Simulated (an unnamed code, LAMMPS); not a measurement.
# Squeezing and shearing 48Ga2O3-52ZnO (mol %) with crystalline order left by the classical run (93 atoms), part 2 of 4

How stiff is 48Ga2O3-52ZnO (mol %) with crystalline order left by the classical run (93 atoms), and how do its levels respond to strain?

unnamed code; Kohn-Sham DFT, PBE, PAW (set soft_2), plane waves.

The cell: 26 Ga, 14 Zn and 53 O. The quench rate of 20 K/ps far exceeds what a furnace or splat quench reaches. The network of bonds at the start is that of the classical potential that made the cell. Only the Γ point is sampled.

So far. Step 2 (Single point at the start): The r.m.s. force at the start is 0.42 eV/Å.

### Step 3. Cell and atoms relaxed

The cell is relaxed with the atoms, since the starting lattice needn't suit this functional.

input.yaml

```yaml
crystal:
  lattice:
    - [10.01908, 0.0, 0.0]
    - [0.0, 10.01908, 0.0]
    - [0.0, 0.0, 10.01908]
  atoms:
    [... the 93 atom lines of step 2 ...]
kpoints:
  mp_grid: { grid: [1, 1, 1] }
hamiltonian:
  xc: pbe
scf:
  occupations: { method: fixed }
output:
  forces: true
relax:
  f_tol: 0.05
  max_steps: 150
  cell: {}
```

On the command line:

```bash
$ dft run input.yaml --threads 4 --pin off --max-ram 12288MiB --backend cpu --events-out ev --progress --plain --runs-dir out
```

Numbers of over 12 decimals in the logs are rounded to 6 here.

What it wrote:

```text
[...]
Crystal: 93 atoms, lattice volume = 1005.735 Å³
Basis set: ecut = 420 eV, 19597 PW (Γ), exchange–correlation on 144×144×144 points (8 copies of the dense FFT grid, shifted against one another)
Bands: 505, of which v1, the nominal top of the filled ones, is band 412 counted from 1 (411 counted from 0)
Symmetry: 1 space group operations
[...]
k-points: 1
[...]
SCF iter   1: F=—  HF=-174909.463755 eV  |F-HF|=—  |Δ(HF+E_count)|=         —  Δρ=2.87e-3  dr2=1.42e-1  ethr=1.77e-3  ⟨swp⟩=5.0  Hψ=1502  notcnv=0  defer=91
[...]
SCF iter  11: F=-174909.451419 eV  HF=-174909.451419 eV  |F-HF|=2.76e-8  |Δ(HF+E_count)|=   1.08e-7  Δρ=1.74e-6  dr2=3.76e-8  ethr=1.21e-11  ⟨swp⟩=4.0  Hψ=1596  notcnv=0
SCF 1 converged in 11 iterations: F = -174909.451419 eV  dr2 = 3.76e-8
[...]
relax step   1: F+E_penalty+E_count = -174909.45141858 eV  Δ(F+E_penalty+E_count) = +0.000e0 eV  max|allowed force component| = 1.245e0 eV/Å  Δτ_max = 0.0000 Å  P = +3.771 GPa  Ω = 1005.735 Å³  (11 SCF iters, dr2 threshold 1.00e-7 eV, accepted)
[... from here on, the SCF cycles and remarks between the steps are left out ...]
relax step   2: F+E_penalty+E_count = -174911.35371100 eV  Δ(F+E_penalty+E_count) = -1.902e0 eV  max|allowed force component| = 8.323e-1 eV/Å  Δτ_max = 0.1188 Å  P = +1.375 GPa  Ω = 1022.234 Å³  energy of the carried Pulay correction = -8.123e-2 eV  (8 SCF iters, dr2 threshold 9.30e-6 eV, accepted)
relax step   3: F+E_penalty+E_count = -174912.48106469 eV  Δ(F+E_penalty+E_count) = -1.127e0 eV  max|allowed force component| = 5.229e-1 eV/Å  Δτ_max = 0.1764 Å  P = -0.620 GPa  Ω = 1040.429 Å³  energy of the carried Pulay correction = -1.693e-1 eV  (9 SCF iters, dr2 threshold 9.30e-6 eV, accepted)
relax step   4: F+E_penalty+E_count = -174913.32256961 eV  Δ(F+E_penalty+E_count) = -8.415e-1 eV  max|allowed force component| = 2.793e-1 eV/Å  Δτ_max = 0.2000 Å  P = -0.377 GPa  Ω = 1045.437 Å³  energy of the carried Pulay correction = -1.933e-1 eV  (8 SCF iters, dr2 threshold 9.30e-6 eV, accepted)
relax step   5: F+E_penalty+E_count = -174913.78002848 eV  Δ(F+E_penalty+E_count) = -4.575e-1 eV  max|allowed force component| = 1.972e-1 eV/Å  Δτ_max = 0.2000 Å  P = +0.045 GPa  Ω = 1052.392 Å³  energy of the carried Pulay correction = -2.263e-1 eV  (9 SCF iters, dr2 threshold 4.87e-6 eV, accepted)
relax step   6: F+E_penalty+E_count = -174913.87348652 eV  Δ(F+E_penalty+E_count) = -9.346e-2 eV  max|allowed force component| = 1.904e-1 eV/Å  Δτ_max = 0.2000 Å  P = +0.114 GPa  Ω = 1054.793 Å³  energy of the carried Pulay correction = -2.377e-1 eV  (9 SCF iters, dr2 threshold 2.43e-6 eV, accepted)
relax step   7: F+E_penalty+E_count = -174913.92314866 eV  Δ(F+E_penalty+E_count) = -4.966e-2 eV  max|allowed force component| = 1.831e-1 eV/Å  Δτ_max = 0.2000 Å  P = -0.008 GPa  Ω = 1058.128 Å³  energy of the carried Pulay correction = -2.535e-1 eV  (9 SCF iters, dr2 threshold 2.27e-6 eV, accepted)
relax step   8: F+E_penalty+E_count = -174914.01447615 eV  Δ(F+E_penalty+E_count) = -9.133e-2 eV  max|allowed force component| = 2.444e-1 eV/Å  Δτ_max = 0.2000 Å  P = -0.045 GPa  Ω = 1060.186 Å³  energy of the carried Pulay correction = -2.632e-1 eV  (8 SCF iters, dr2 threshold 2.10e-6 eV, accepted)
relax step   9: F+E_penalty+E_count = -174914.05616505 eV  Δ(F+E_penalty+E_count) = -4.169e-2 eV  max|allowed force component| = 7.136e-1 eV/Å  Δτ_max = 0.1752 Å  P = +0.125 GPa  Ω = 1060.916 Å³  energy of the carried Pulay correction = -2.666e-1 eV  (8 SCF iters, dr2 threshold 3.73e-6 eV, accepted)
relax step  10: F+E_penalty+E_count = -174914.24203651 eV  Δ(F+E_penalty+E_count) = -1.859e-1 eV  max|allowed force component| = 5.922e-1 eV/Å  Δτ_max = 0.2000 Å  P = +0.127 GPa  Ω = 1061.240 Å³  energy of the carried Pulay correction = -2.681e-1 eV  (8 SCF iters, dr2 threshold 9.30e-6 eV, accepted)
relax step  11: F+E_penalty+E_count = -174914.36157277 eV  Δ(F+E_penalty+E_count) = -1.195e-1 eV  max|allowed force component| = 3.296e-1 eV/Å  Δτ_max = 0.1921 Å  P = +0.014 GPa  Ω = 1062.132 Å³  energy of the carried Pulay correction = -2.723e-1 eV  (7 SCF iters, dr2 threshold 9.30e-6 eV, accepted)
relax step  12: F+E_penalty+E_count = -174914.44522741 eV  Δ(F+E_penalty+E_count) = -8.365e-2 eV  max|allowed force component| = 1.077e-1 eV/Å  Δτ_max = 0.2000 Å  P = -0.042 GPa  Ω = 1064.973 Å³  energy of the carried Pulay correction = -2.856e-1 eV  (8 SCF iters, dr2 threshold 6.79e-6 eV, accepted)
relax step  13: F+E_penalty+E_count = -174914.48290048 eV  Δ(F+E_penalty+E_count) = -3.767e-2 eV  max|allowed force component| = 8.702e-2 eV/Å  Δτ_max = 0.2000 Å  P = -0.034 GPa  Ω = 1067.786 Å³  energy of the carried Pulay correction = -2.988e-1 eV  (9 SCF iters, dr2 threshold 7.25e-7 eV, accepted)
relax step  14: F+E_penalty+E_count = -174914.46361950 eV  Δ(F+E_penalty+E_count) = +1.928e-2 eV  max|allowed force component| = 4.362e-1 eV/Å  Δτ_max = 0.1931 Å  P = +0.073 GPa  Ω = 1069.197 Å³  energy of the carried Pulay correction = -3.054e-1 eV  (9 SCF iters, dr2 threshold 4.73e-7 eV, rejected (line search))
[...]
relax step  26: F+E_penalty+E_count = -174915.00880235 eV  Δ(F+E_penalty+E_count) = -1.129e-1 eV  max|allowed force component| = 1.113e-1 eV/Å  Δτ_max = 0.2000 Å  P = +0.020 GPa  Ω = 1073.441 Å³  energy of the carried Pulay correction = -3.251e-1 eV  (9 SCF iters, dr2 threshold 1.21e-6 eV, accepted)
relax step  27: F+E_penalty+E_count = -174915.03077958 eV  Δ(F+E_penalty+E_count) = -2.198e-2 eV  max|allowed force component| = 7.918e-2 eV/Å  Δτ_max = 0.0979 Å  P = +0.035 GPa  Ω = 1072.959 Å³  energy of the carried Pulay correction = -3.229e-1 eV  (9 SCF iters, dr2 threshold 7.75e-7 eV, accepted)
relax step  28: F+E_penalty+E_count = -174915.03449243 eV  Δ(F+E_penalty+E_count) = -3.713e-3 eV  max|allowed force component| = 3.860e-2 eV/Å  Δτ_max = 0.0658 Å  P = -0.060 GPa  Ω = 1074.204 Å³  energy of the carried Pulay correction = -3.287e-1 eV  (9 SCF iters, dr2 threshold 3.92e-7 eV, accepted)
relax step  29: F+E_penalty+E_count = -174915.03915527 eV  Δ(F+E_penalty+E_count) = -4.663e-3 eV  max|allowed force component| = 1.284e-2 eV/Å  Δτ_max = 0.0167 Å  P = +0.001 GPa  Ω = 1073.537 Å³  energy of the carried Pulay correction = -3.256e-1 eV  (9 SCF iters, dr2 threshold 2.11e-8 eV, accepted)
relax step  30: F+E_penalty+E_count = -174915.61966918 eV  Δ(F+E_penalty+E_count) = -5.805e-1 eV  max|allowed force component| = 1.650e-2 eV/Å  Δτ_max = 0.0000 Å  P = +0.733 GPa  Ω = 1073.537 Å³  stress off target by 1.44e0 GPa  SCF on the basis re-selected at this cell (its energy is not comparable with the rows above)  (11 SCF iters)
relax step  31: F+E_penalty+E_count = -174915.65250693 eV  Δ(F+E_penalty+E_count) = -3.284e-2 eV  max|allowed force component| = 8.658e-2 eV/Å  Δτ_max = 0.1692 Å  P = +0.195 GPa  Ω = 1080.838 Å³  energy of the carried Pulay correction = -3.218e-2 eV  (8 SCF iters, dr2 threshold 5.20e-6 eV, accepted)
relax step  32: F+E_penalty+E_count = -174915.62165773 eV  Δ(F+E_penalty+E_count) = +3.085e-2 eV  max|allowed force component| = 1.117e-1 eV/Å  Δτ_max = 0.0432 Å  P = -0.486 GPa  Ω = 1086.969 Å³  energy of the carried Pulay correction = -6.106e-2 eV  (8 SCF iters, dr2 threshold 4.68e-7 eV, rejected (line search))
relax step  33: F+E_penalty+E_count = -174915.65523204 eV  Δ(F+E_penalty+E_count) = -2.725e-3 eV  max|allowed force component| = 3.865e-2 eV/Å  Δτ_max = 0.0211 Å  P = +0.022 GPa  Ω = 1082.742 Å³  energy of the carried Pulay correction = -4.101e-2 eV  (12 SCF iters, accepted)
relax step  34: F+E_penalty+E_count = -174915.65247764 eV  Δ(F+E_penalty+E_count) = +2.754e-3 eV  max|allowed force component| = 5.430e-2 eV/Å  Δτ_max = 0.0325 Å  P = -0.016 GPa  Ω = 1083.718 Å³  energy of the carried Pulay correction = -4.550e-2 eV  (11 SCF iters, accepted)
relax step  35: F+E_penalty+E_count = -174915.65373311 eV  Δ(F+E_penalty+E_count) = -1.255e-3 eV  max|allowed force component| = 1.376e-2 eV/Å  Δτ_max = 0.0199 Å  P = +0.002 GPa  Ω = 1083.741 Å³  energy of the carried Pulay correction = -4.567e-2 eV  (7 SCF iters, dr2 threshold 1.84e-7 eV, accepted)
relax step  36: F+E_penalty+E_count = -174915.71566329 eV  Δ(F+E_penalty+E_count) = -6.193e-2 eV  max|allowed force component| = 1.334e-2 eV/Å  Δτ_max = 0.0000 Å  P = +0.037 GPa  Ω = 1083.741 Å³  stress off target by 1.90e-1 GPa  SCF on the basis re-selected at this cell (its energy is not comparable with the rows above)  (8 SCF iters)
relax step  37: F+E_penalty+E_count = -174915.71558771 eV  Δ(F+E_penalty+E_count) = +7.558e-5 eV  max|allowed force component| = 1.137e-2 eV/Å  Δτ_max = 0.0224 Å  P = +0.005 GPa  Ω = 1084.291 Å³  energy of the carried Pulay correction = -2.580e-3 eV  (8 SCF iters, dr2 threshold 8.99e-8 eV, accepted)
relax step  38: F+E_penalty+E_count = -174915.72220198 eV  Δ(F+E_penalty+E_count) = -6.614e-3 eV  max|allowed force component| = 1.137e-2 eV/Å  Δτ_max = 0.0000 Å  P = +0.006 GPa  Ω = 1084.291 Å³  stress off target by 3.14e-2 GPa  SCF on the basis re-selected at this cell (its energy is not comparable with the rows above)  (6 SCF iters)
[...]
SCF converged after 6 iterations
Free energy (F): -174915.722202 eV
[...]
Internal energy: -174915.722202 eV  (E = F + TS)
E sigma→0 (E₀):  -174915.722202 eV
Fermi energy:    7.087435 eV
[...]
--- Forces (eV/Å), atoms counted from 1 ---
  atom   1  Ga     0.00409149     0.00034339    -0.00248231
  atom   2  Ga    -0.00124731    -0.00288903    -0.00006895
  atom   3  Ga    -0.00401953    -0.00214977    -0.00038370
  atom   4  Ga     0.00117312    -0.00107821    -0.00584734
  atom   5  Ga     0.00145615    -0.00002151     0.00412251
  atom   6  Ga    -0.00041827     0.00077285    -0.00298389
  atom   7  Ga    -0.00179164     0.00328810     0.00478176
  atom   8  Ga     0.00367199    -0.00374943    -0.00647986
  atom   9  Ga    -0.00022411    -0.00415324     0.00112408
  atom  10  Ga     0.00049461    -0.00125095     0.00365424
  atom  11  Ga     0.00497708     0.00030108    -0.00071813
  atom  12  Ga    -0.00941794    -0.00328337    -0.00097991
  atom  13  Ga    -0.00247122     0.00562982     0.00220392
  atom  14  Ga    -0.00332653     0.00142417    -0.00267047
[...]
atom  92  O      0.00394755    -0.00348252     0.00086793
  atom  93  O      0.00145394     0.00085666     0.00227451
  max |Σ_I F_I| component: 1.05e-5 eV/Å
--- Stress (GPa, compression-positive) ---
       -0.003185       0.008661       0.007267
        0.008661       0.007033       0.016289
        0.007267       0.016289       0.015115
  P = ⅓ Tr σ = 0.0063 GPa (0.063 kbar)
--- Relaxed structure (35 steps of the walk, 32 accepted, 3 SCFs on fresh bases) ---
  F+E_penalty+E_count = -174915.72220198 eV   max|allowed force component| = 1.137e-2 eV/Å   (the final SCF, on the basis selected at the relaxed cell)
  cell:  # Å, volume = 1084.2911 Å³
    - [10.110188, 0.151248, 0.226254]
    - [0.151248, 10.417155, 0.417274]
    - [0.226254, 0.417274, 10.319013]
  atoms:
    - { symbol: Ga, position: [0.471300, 0.219669, 0.950547] }
    - { symbol: Ga, position: [0.452564, 0.417337, 0.700189] }
    - { symbol: Ga, position: [0.642520, 0.055558, 0.400358] }
    - { symbol: Ga, position: [0.877739, 0.776613, 0.540503] }
[...]
- { symbol: O, position: [0.709139, 0.196818, 0.538451] }
```

It took 11 min on 4 threads of Intel Xeon at 2.80GHz (Skylake/Cascade Lake), shared host; peak memory 1.8 GiB; 37 min of CPU time.

The relaxation converged after 35 steps, with a largest force component of 0.011 eV/Å.

(Continued in part 3 of 4.)

[Logs are printed without paths, hosts, clocks, repeated set-up lines and the standing remarks that a program may print on its own settings, such as how far it seeks lower states.]

[Hosts, paths, dates, database ids (printed as entryN), source tags and the programs' standing remarks are cut or masked in the printed files.]
